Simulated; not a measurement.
# CeSi2Ru2 (I4/mmm): electron–phonon coupling and resistivity, part 2 of 3

Question: is the lattice of CeSi2Ru2 (I4/mmm) stable, and if so, what are its coupling constant and resistivity?

DFT PBEsol, scalar-relativistic, plane waves, PAW, the trivalent lanthanide norm-conserving with 4f in the core; PAW set nc+soft_1.

So far. Step 2 (Rough relaxation): The largest force is now 0.0099 eV/Å and the largest stress component 0.20 GPa. Step 3 (Relaxing cell and atoms): The largest force is now 0.0025 eV/Å and the largest stress component 0.047 GPa. The relaxed cell has a = 4.192, c = 9.864 Å (conventional setting).

## Step 4: Relaxing tightly for phonons

Residual forces and stress shift phonon frequencies, so the cell is relaxed again, with tight thresholds and the mesh and smearing of this input.

input.yaml

```yaml
crystal:
  lattice:
    - [-2.0961154966, 2.0961154966, 4.93220538]
    - [2.0961154966, -2.0961154966, 4.93220538]
    - [2.0961154966, 2.0961154966, -4.93220538]
  atoms:
    - { symbol: Ce, position: [0.0, 0.0, 0.0] }
    - { symbol: Si, position: [0.3622980856, 0.3622980856, 0.0] }
    - { symbol: Si, position: [0.6377019144, 0.6377019144, 0.0] }
    - { symbol: Ru, position: [0.75, 0.25, 0.5] }
    - { symbol: Ru, position: [0.25, 0.75, 0.5] }
kpoints:
  mp_grid: { grid: [10, 10, 10] }
hamiltonian:
  xc: pbesol
  pseudopotentials:
    kind: paw
    paw:
      Ce: "pseudopotentials/pbe/nc/lanthanide_3plus/Ce.nc.paw"
      folder: soft_1
    xc_functional: pbe
scf:
  occupations: { method: methfessel_paxton, width: 0.2 }
output:
  forces: true
  stress: true
  eigenvalues: true
relax:
  adjacent_minimum: "off"
  f_tol: 0.001
  max_steps: 60
  cell: { stress_tol: 0.01 }
```

The run is started by

```
$ dft run input.yaml --threads 8 --pin off --max-ram 20480MiB --backend cpu --events-out ev --progress --plain --runs-dir out
```

Numbers of over 12 decimals in the logs are rounded to 6 here.

Log:

```text
[the first part of the log is left out]
  E_core_change = 0.569715  (= ΣΔE_core)
  E_smearing   = 0.002896  (= −TS)
  E_closure    = 0.000000  (closes the sum)
  Σ components = -13850.986609   (vs F -13850.986609, Δ=0.00e0)
--- Forces (eV/Å), atoms counted from 1 ---
  atom   1  Ce     0.00000000     0.00000000     0.00000000
  atom   2  Si     0.00000000    -0.00000000    -0.00069583
  atom   3  Si     0.00000000     0.00000000     0.00069583
  atom   4  Ru     0.00000000     0.00000000     0.00000000
[...]
--- Band table (eV; the first three rows and the last of 102) ---
[...]
--- Relaxed structure (4 steps of the walk, 4 accepted, 1 SCFs on fresh bases) ---
[...]
cell:  # Å, volume = 86.6924 Å³
    - [-2.095305, 2.095305, 4.936583]
    - [2.095305, -2.095305, 4.936583]
    - [2.095305, 2.095305, -4.936583]
  atoms:
    - { symbol: Ce, position: [0, 0, 0] }
    - { symbol: Si, position: [0.362299, 0.362299, 0] }
    - { symbol: Si, position: [0.637701, 0.637701, 0] }
    - { symbol: Ru, position: [0.750000, 0.250000, 0.500000] }
    - { symbol: Ru, position: [0.250000, 0.750000, 0.500000] }
[key lines of the parts left out:]
P = ⅓ Tr σ = -0.0011 GPa (-0.011 kbar)
```

Elapsed: 30 s, on 8 threads of Arm Neoverse N1, shared host; peak memory 0.86 GiB; 3.8 min of CPU time.

Step by step:

```tsv
step	energy less that of the first step (eV)	largest force component (eV/Å)	pressure (GPa)	volume (Å³)
1	0.0000	0.0010	-0.01	86.68
2	0.0000	0.0063	0.00	86.69
3	0.0000	0.0021	-0.01	86.69
4	0.0000	0.0007	0.00	86.69
5	0.0000	0.0007	0.00	86.69
```

The log counts 1 steps on a newly chosen plane-wave basis, not all of them marked here; energy and pressure can jump at such steps.

```tsv
conventional cell, symmetrised	before	after	change
a (Å)	4.192	4.191	-0.0 %
b (Å)	4.192	4.191	-0.0 %
c (Å)	9.864	9.873	+0.1 %
volume (Å³/atom)	17.34	17.34	+0.0 %
```

The relaxed structure:

```cif
data_structure
_symmetry_space_group_name_H-M 'P 1'
_symmetry_Int_Tables_number 1
_cell_length_a 5.7576
_cell_length_b 5.7576
_cell_length_c 5.7576
_cell_angle_alpha 137.318
_cell_angle_beta 137.318
_cell_angle_gamma 61.949
_cell_volume 86.69
loop_
_atom_site_label
_atom_site_type_symbol
_atom_site_fract_x
_atom_site_fract_y
_atom_site_fract_z
_atom_site_occupancy
Ce1 Ce 0.00000 0.00000 0.00000 1
Si2 Si 0.36230 0.36230 0.00000 1
Si3 Si 0.63770 0.63770 0.00000 1
Ru4 Ru 0.75000 0.25000 0.50000 1
Ru5 Ru 0.25000 0.75000 0.50000 1
```

Numbers from this step:

```
pressure : -0.001120 GPa
```

The largest force is now 7.0e-4 eV/Å and the largest stress component 0.0021 GPa, small enough for phonons.

## Step 5: Resistivity: q 2×2×2, k 6×6×6, scattering 8×8×8

The cheapest meshes give a first estimate and the cost of a run.

input.yaml

```yaml
crystal:
  lattice:
    - [-2.0953050484, 2.0953050484, 4.9365830644]
    - [2.0953050484, -2.0953050484, 4.9365830644]
    - [2.0953050484, 2.0953050484, -4.9365830644]
  atoms:
    - { symbol: Ce, position: [0.0, 0.0, 0.0] }
    - { symbol: Si, position: [0.3622986213, 0.3622986213, 0.0] }
    - { symbol: Si, position: [0.6377013787, 0.6377013787, 0.0] }
    - { symbol: Ru, position: [0.75, 0.25, 0.5] }
    - { symbol: Ru, position: [0.25, 0.75, 0.5] }
kpoints:
  mp_grid: { grid: [6, 6, 6] }
hamiltonian:
  xc: pbesol
  pseudopotentials:
    kind: paw
    paw:
      Ce: "pseudopotentials/pbe/nc/lanthanide_3plus/Ce.nc.paw"
      folder: soft_1
    xc_functional: pbe
scf:
  occupations: { method: methfessel_paxton, width: 0.2 }
output:
  eigenvalues: true
phonons:
  method: dfpt
  qmesh: [2, 2, 2]
  temperatures: { t_max: 1000, t_step: 50 }
  qpath:
    path:
      - [[0.0, 0.0, 0.0], [0.0, 0.0, 0.5], [0.25, 0.25, 0.25], [0.0, 0.5, 0.0], [0.0, 0.0, 0.0], [0.5, 0.5, -0.5], [0.29503826, 0.70496174, -0.29503826]]
      - [[-0.29503826, 0.29503826, 0.29503826], [0.0, 0.0, 0.0]]
      - [[0.0, 0.0, 0.5], [-0.09007653, 0.09007653, 0.5]]
      - [[0.5, 0.5, -0.09007653], [0.5, 0.5, -0.5]]
    npoints: 10
  electrical_resistivity:
    mesh: [8, 8, 8]
    temperatures: [20.0, 50.0, 80.0, 100.0, 150.0, 200.0, 273.0, 300.0, 400.0, 500.0, 600.0, 800.0]
  superconductivity: { mesh: [8, 8, 8], eliashberg_equations: false }
  electron_occupations: "off"
```

Log:

```text
[...]
Crystal: 5 atoms, lattice volume = 86.692 Å³
Basis set: ecut = 653.07327 eV, 3309 PW (Γ), exchange–correlation on 96×96×96 points (8 copies of the dense FFT grid, shifted against one another)
Bands: 31, of which v1, the nominal top of the filled ones, is band 26 counted from 1 (25 counted from 0)
Symmetry: 16 space group operations
k-points: 30 of 216
[...]
SCF iter   1: F=—  HF=-13857.843172 eV  |F-HF|=—  |Δ(HF+E_count)|=         —  Δρ=1.71e-1  dr2=4.72e1  ethr=3.10e-3  ⟨swp⟩=5.5  Hψ=3689  notcnv=0
[...]
SCF iter  11: F=-13851.000651 eV  HF=-13851.000651 eV  |F-HF|=5.46e-12  |Δ(HF+E_count)|=    0.00e0  S|Δr|=    0.00e0  Δρ=3.12e-8  dr2=6.10e-13  ethr=1.00e-12  ⟨swp⟩=7.4  Hψ=4286  notcnv=0
the search or the solves at the SCF's close seem to have found levels that the self-consistency loop had missed (the run counts 1). By its estimate they hold under 1e-12 electrons; where the run keeps them, the occupations were computed again with them
SCF 1 converged in 11 iterations: F = -13851.000651 eV  dr2 = 6.10e-13
[...]
phonons: the bands overlap, so this run is a metal and interpolates without the dipole-dipole term. If the crystal is really an insulator or semiconductor, its LO-TO splitting is missing
NSCF: frozen V_eff on 30 k-points
WARN: eigensolver did not converge (k=16): 1 band(s) unlocked after 2 eigensolves, warm-restarted (20 sweeps on the last) at ethr=1.10e-12 eV (storage-precision floor; scheduled 1.00e-12 eV) (lowest unlocked band 30, counted from 0; max residual 3.55e-6 eV among the unlocked bands, 3.55e-6 eV over every band; other slots of this pass that fall short are told together in one closing line; warning suppressed until the next SCF loop or pass starts)
[...]
DFPT response loops at q = (0, 0, 0) (fractional): preconditioner auto → Kerker (q_TF=auto, 2.497 Å⁻¹) (partly filled bands, converged f_vac=0.000); β = 1.00, the filter's whole step (`scf.mixing.beta` (0.50) is not read by the response loops under this deck's `scf.mixing.preconditioner`; to damp them name `kerker` or `kerker_dos`, under which they read `scf.mixing.beta`, and type it under 1.00, their step now; both keys bind the ground state too); Broyden in place of MSR1
[...]
SCF iter   1: F=—  HF=-13857.843172 eV  |F-HF|=—  |Δ(HF+E_count)|=         —  Δρ=1.71e-1  dr2=4.72e1  ethr=3.10e-3  ⟨swp⟩=5.5  Hψ=3689  notcnv=0
[...]
SCF iter  11: F=-13851.000651 eV  HF=-13851.000651 eV  |F-HF|=0.00e0  |Δ(HF+E_count)|=    0.00e0  S|Δr|=    0.00e0  Δρ=3.12e-8  dr2=6.00e-13  ethr=1.00e-12  ⟨swp⟩=3.0  Hψ=1899  notcnv=0
SCF 2 converged in 11 iterations: F = -13851.000651 eV  dr2 = 6.00e-13
[...]
SCF converged after 11 iterations
Stability not checked: this state was not tested for a lower state beside it, because cold or Methfessel-Paxton smearing, or corrected tetrahedra, fill the levels in a way that the test cannot read (fill_not_monotonic; see scf.lower_state_search)
Free energy (F): -13851.000651 eV
[...]
Internal energy: -13851.004706 eV  (E = F + TS)
E sigma→0 (E₀):  -13851.001664 eV
Entropy (-TS):   0.004056 eV (0.811 meV/atom)
Fermi energy:    14.884156 eV
[...]
--- Band table (eV; the first three rows and the last of 30) ---
  k-point 0: bands = [... 22 lower, 14.3309, 14.3309, 14.3741, 14.4975, 14.7533, 16.2041, 18.0966, 18.4085, ... 1 higher]
  k-point 1: bands = [... 22 lower, 14.0743, 14.1154, 14.3783, 14.5117, 14.7425, 16.2453, 16.4944, 18.8882, ... 1 higher]
  k-point 2: bands = [... 22 lower, 13.6643, 13.8227, 14.1314, 14.2079, 15.0557, 16.3656, 16.6905, 19.0860, ... 1 higher]
  k-point 29: bands = [... 22 lower, 14.6911, 15.5665, 15.5665, 16.0389, 16.2038, 17.1656, 17.5378, 19.0892, ... 1 higher]
--- Phonons (Γ-DFPT): 6 representative perturbations + reference (Σ response iterations 26) ---
  ASR residual: 1.441e-5 → 0.000e0 eV/Å²; symmetrization residual: 6.861e-7 eV/Å²
  ASR residual per site (eV/Å²): 1.18e-5 5.09e-6 5.09e-6 1.44e-5 1.44e-5
  Γ frequencies (cm⁻¹): 0.00 0.00 0.00 133.95 133.95 142.94 176.29 202.85 202.85 333.96 340.76 380.83 380.83 397.58 397.58
--- Phonons (arbitrary-q DFPT): 4 irreducible q on the 2×2×2 mesh ---
  q = [0.0000, 0.0000, 0.0000] (star 1, of the zone-centre solve; hermiticity 7.80e-8, symmetrization 9.96e-14): 0.00 0.00 0.00 133.95 133.95 142.94 176.29 202.85 202.85 333.96 340.76 380.83 380.83 397.58 397.58
  q = [0.0000, 0.0000, -0.5000] (star 2, 6 solved perturbations in 342 linear systems a pass and spin channel, the states on 68 of 216 k-point pairs; hermiticity 1.03e-7, symmetrization 5.74e-8): 111.24 111.31 113.95 133.71 141.79 172.10 180.59 189.43 194.41 331.92 333.55 364.89 373.07 380.68 398.45
  q = [0.0000, -0.5000, 0.0000] (star 4, 9 solved perturbations on 68 of 216 k-point pairs; hermiticity 5.43e-7, symmetrization 6.66e-7): 105.03 106.98 109.57 116.81 148.94 155.17 169.15 210.55 215.82 325.13 329.31 375.29 382.62 386.66 391.23
[...]
sum rule: each row above includes the acoustic sum rule's correction from the zone centre's row sums; it moved no ω² by more than (0.22 cm⁻¹)²
  mesh force constants: q→R imaginary residual 8.41e-18; ASR residual 1.441e-5 → 0.000e0 eV/Å²; symmetrization residual 1.421e-14 eV/Å²
  interpolated dispersion: 94 rows × 15 modes
  density of states and harmonic sums: on the 16×16×22 q-mesh, interpolated from the force constants of a 2×2×2 supercell (no non-analytic term)
  largest difference from the sums on the solved wave vectors: F 8.18e-2 eV, S 1.14e-4 and C_V 3.23e-5 eV/K
  zero-point energy: 0.216889 eV/cell   skipped modes (ω ≤ 0): 3   left out of the sums: 3.55e-5 of the cell's modes: C_V's classical limit lies that fraction below 3 k_B per atom; for a crystal, a wire or a layer, F and S can be off by more, and a phonons.interpolated_qmesh denser along its periods is the remedy for the sampling
--- Electrical resistivity: potentials and phonons of a 2×2×2 supercell ---
  scattering by harmonic phonons alone, with no dipole-dipole term; scattering by other electrons, impurities, surfaces and spin disorder is left out, and so is spin–orbit coupling
  the resistivity is that of a variational response, whose dependence on the energy is improved iteratively
  at the Fermi level of each mesh (of a tensor a third of its trace):
           mesh   spin    states/(eV spin)  plasma energy (eV)         λ      λ_tr    ħω_log (meV)
          8×8×8                     1.0676              4.5944    0.2537    0.2606          20.635
          4×4×4                     1.0080              4.0343    0.2440    0.2570          20.735
  resistivity on the deck's mesh, µΩ·cm:
     T (K)       trace/3  mesh converged            xx            yy            zz    lowest order   relaxation time
     20.00     9.5199e-3              no     1.2047e-2     1.2047e-2     4.4665e-3       1.9316e-2         1.0943e-2
     50.00     6.3329e-1              no     7.9324e-1     7.9324e-1     3.1341e-1       8.3273e-1         6.2924e-1
     80.00      2.2014e0              no      2.7559e0      2.7559e0      1.0923e0        2.4643e0          2.1534e0
    100.00      3.4379e0              no      4.2998e0      4.2998e0      1.7141e0        3.7040e0          3.3717e0
    150.00      6.7021e0              no      8.3540e0      8.3540e0      3.3983e0        6.9562e0          6.6447e0
    200.00      9.9744e0              no      1.2401e1      1.2401e1      5.1220e0        1.0215e1          9.9621e0
    273.00      1.4608e1              no      1.8119e1      1.8119e1      7.5850e0        1.4862e1          1.4670e1
    300.00      1.6289e1              no      2.0193e1      2.0193e1      8.4815e0        1.6551e1          1.6377e1
    400.00      2.2391e1              no      2.7710e1      2.7710e1      1.1754e1        2.2741e1          2.2566e1
    500.00      2.8441e1              no      3.5151e1      3.5151e1      1.5022e1        2.8906e1          2.8689e1
    600.00      3.4506e1              no      4.2598e1      4.2598e1      1.8322e1        3.5101e1          3.4814e1
    800.00      4.6755e1              no      5.7600e1      5.7600e1      2.5064e1        4.7622e1          4.7149e1
  mean free path at 20 K (of a tensor a third of its trace): 22906 nm by what each carries, 17822 by the Fermi surface alone
  Hall coefficient in a weak field at 20 K (a third of the trace): 4.365e-10 m³/C (how far it moves between the two finest meshes is not known); by each state's relaxation time: 4.409e-10 m³/C; by a constant relaxation time: 3.091e-10 m³/C
[...]
the resistivity times a path that all electrons share, by the Fermi surface of the deck's mesh alone (a third of the trace): 1.618e-15 Ω·m²
  not converged in the mesh (λ; λ_tr; the resistivity at 20 K by 20.47 %; the resistivity at 50 K by 74.44 %; the resistivity at 80 K by 80.01 %; the resistivity at 100 K by 81.62 %; the resistivity at 150 K by 80.45 %; the resistivity at 200 K by 78.08 %; the resistivity at 273 K by 75.12 %; the resistivity at 300 K by 76.13 %; the resistivity at 400 K by 73.26 %; the resistivity at 500 K by 72.56 %; the resistivity [...]
  vibrations of 8 cells: unjudged by the run; compare a larger repeat
  the changes of the potential over all sites missed a rigid shift's by 0.00 % (the site terms' by 0.04 %)
  between the force constants' wavevectors the phonons are obtained by Fourier interpolation alone: phonons.electron_occupations is off
--- Superconductivity: potentials and phonons of a 2×2×2 supercell ---
  pairing by harmonic phonons, in the closed forms alone; spin fluctuations are left out, and so is spin–orbit coupling
           mesh         λ    ħω_log (meV)  μ* declared at (meV)
          8×8×8    0.2537          20.635               26.435
          4×4×4    0.2440          20.735               26.231
  λ by the species' shares of the modes' patterns: Ce 0.0722, Si 0.0697, Ru 0.1118
  transition temperature on the deck's mesh (K), isotropic and anisotropic, restricted to the Fermi surface (FSR) and over the full bandwidth (FBW), and the last with the density of states resolved in a narrower window:
        μ*   McMillan   Allen–Dynes      iso. FSR      iso. FBW    aniso. FSR    aniso. FBW  narrow window
      0.08      0.061         0.062             -             -             -             -              -
      0.10      0.016         0.016             -             -             -             -              -
      0.12      0.002         0.002             -             -             -             -              -
      0.13      0.001         0.001             -             -             -             -              -
      0.14      0.000         0.000             -             -             -             -              -
      0.16      0.000         0.000             -             -             -             -              -
      0.20      0.000         0.000             -             -             -             -              -
  not judged without the Eliashberg equations: between neighbouring meshes, the two finest first, λ moves by 3.85 %
  vibrations of 8 cells: unjudged by the run; compare a larger repeat
[...]
```

It took 5.9 min on 8 threads; peak memory 1.6 GiB; 45 min of CPU time.

Numbers from this step:

```
zero point energy                                                              : 0.2169 eV/cell
share of imaginary modes in the plain interpolation between solved wavevectors : 0
highest frequency, solved or plainly interpolated                              : 398.5 cm⁻¹
Debye temperature (second moment)                                              : 482 K
resistivity at 300 K                                                           : 16.29 μΩ cm, mean of the axes
coupling constant λ                                                            : 0.2537
density of states at the Fermi level                                           : 1.068 states/eV a spin and cell
log mean phonon energy ħω_log                                                  : 20.64 meV
transport coupling constant λ_tr                                               : 0.2589, 0.2589, 0.2641 (xx, yy, zz)
Drude plasma energy                                                            : 3.776, 3.776, 5.9 eV (xx, yy, zz)
resistivity times mean free path                                               : 19.61, 19.61, 9.343 × 10⁻¹⁶ Ω m² (xx, yy, zz)
second-moment phonon energy ħω₂                                                : 26.43 meV
```

Some points of the scattering mesh along the symmetry lines, up to three branches each (those of largest λ), at most 39 rows; the frequencies are those of the scattering step, which can differ from the solved and plainly interpolated ones; single rows converge slowly. Mode couplings:

```tsv
q1	q2	q3	branch	ħω (meV)	λ_q	half width (meV)
0	0	0.5	2	13.8	0.0395	0.0252
0	0	0.5	7	22.39	0.109	0.184
0	0	0.5	14	47.2	0.0314	0.235
0	0.5	0	3	13.59	0.0299	0.0185
0	0.5	0	4	14.48	0.0215	0.0151
0	0.5	0	11	40.83	0.0264	0.147
0	0.125	0	2	4.6	0.0324	0.0023
0	0.125	0	3	7.66	0.0303	0.00597
0	0.125	0	10	41.16	0.0275	0.156
0.375	0.375	-0.375	8	23.8	0.0307	0.0583
0.375	0.375	-0.375	9	23.8	0.0307	0.0583
0.375	0.375	-0.375	11	41.33	0.0317	0.181
0.5	0.5	-0.5	8	23.54	0.0296	0.0551
0.5	0.5	-0.5	9	23.54	0.0296	0.0551
0.5	0.5	-0.5	11	41.17	0.0247	0.14
```

Some states were left unconverged by the eigensolver. By its own test the run is not converged in the mesh. λ = 0.254 and 16.3 μΩ cm at 300 K. The run's own test puts 76 % between its two finest meshes on the component of the resistivity at 300 K that moves most, so it is not converged.

## Step 6: Resistivity: q 2×2×2, k 8×8×8, scattering 12×12×12

The next rung changes the k mesh of the density and its response; the scattering mesh, which samples the Fermi surface; the phonon self-energy between the q points, now taken in.

Changes to input.yaml since step 5:

```diff
@@ -12,3 +12,3 @@
 kpoints:
-  mp_grid: { grid: [6, 6, 6] }
+  mp_grid: { grid: [8, 8, 8] }
 hamiltonian:
@@ -37,5 +37,4 @@
   electrical_resistivity:
-    mesh: [8, 8, 8]
+    mesh: [12, 12, 12]
     temperatures: [20.0, 50.0, 80.0, 100.0, 150.0, 200.0, 273.0, 300.0, 400.0, 500.0, 600.0, 800.0]
-  superconductivity: { mesh: [8, 8, 8], eliashberg_equations: false }
-  electron_occupations: "off"
+  superconductivity: { mesh: [12, 12, 12] }
```

Log:

```text
[...]
Crystal: 5 atoms, lattice volume = 86.692 Å³
Basis set: ecut = 653.07327 eV, 3309 PW (Γ), exchange–correlation on 96×96×96 points (8 copies of the dense FFT grid, shifted against one another)
Bands: 31, of which v1, the nominal top of the filled ones, is band 26 counted from 1 (25 counted from 0)
Symmetry: 16 space group operations
k-points: 59 of 512
[...]
not converged in the mesh (λ): between neighbouring meshes, the two finest first, λ moves by 8.11 % and 8.02 % and the anisotropic transition temperature over the full bandwidth at μ* = 0.13 by nothing (neither mesh has one) and nothing (neither mesh has one); converged means that the two finest part by at most 2.00 % and 5.00 %
  vibrations of 8 cells: unjudged by the run; compare a larger repeat
[...]
[key lines of the parts left out:]
SCF converged after 11 iterations
Free energy (F): -13850.988600 eV
Fermi energy:    14.890340 eV
```

Run time: 16 min. Hardware: 8 threads; peak memory 4.3 GiB; 2.1 h of CPU time.

Numbers from this step:

| Item | Value |
| --- | --- |
| zero point energy | 0.2168 eV/cell |
| highest frequency, solved or plainly interpolated | 398.1 cm⁻¹ |
| resistivity at 300 K | 16.54 μΩ cm, mean of the axes |
| coupling constant λ | 0.2685 |
| density of states at the Fermi level | 1.138 states/eV a spin and cell |
| log mean phonon energy ħω_log | 20.26 meV |
| transport coupling constant λ_tr | 0.2789, 0.2789, 0.2838 (xx, yy, zz) |
| Drude plasma energy | 3.849, 3.849, 6.032 eV (xx, yy, zz) |
| resistivity times mean free path | 18.93, 18.93, 8.855 × 10⁻¹⁶ Ω m² (xx, yy, zz) |
| second-moment phonon energy ħω₂ | 26.27 meV |

By its own test the run is not converged in the mesh. λ = 0.269 and 16.5 μΩ cm at 300 K, against 0.254 and 16.3 in the run with q 2×2×2, k 6×6×6, scattering 8×8×8 (+5.8 % and +1.5 %). The run's own test puts 7 % between its two finest meshes on the component of the resistivity at 300 K that moves most, more than that change. By the run's own test λ moves by 8 % between its two finest scattering meshes.

(Part 2 of 3 ends here.)

[Logs are printed without paths, hosts, clocks, repeated set-up lines and the standing remarks that a program may print on its own settings, such as how far it seeks lower states.]

[Hosts, paths, dates, database ids (printed as entryN), source tags and the programs' standing remarks are cut or masked in the printed files.]
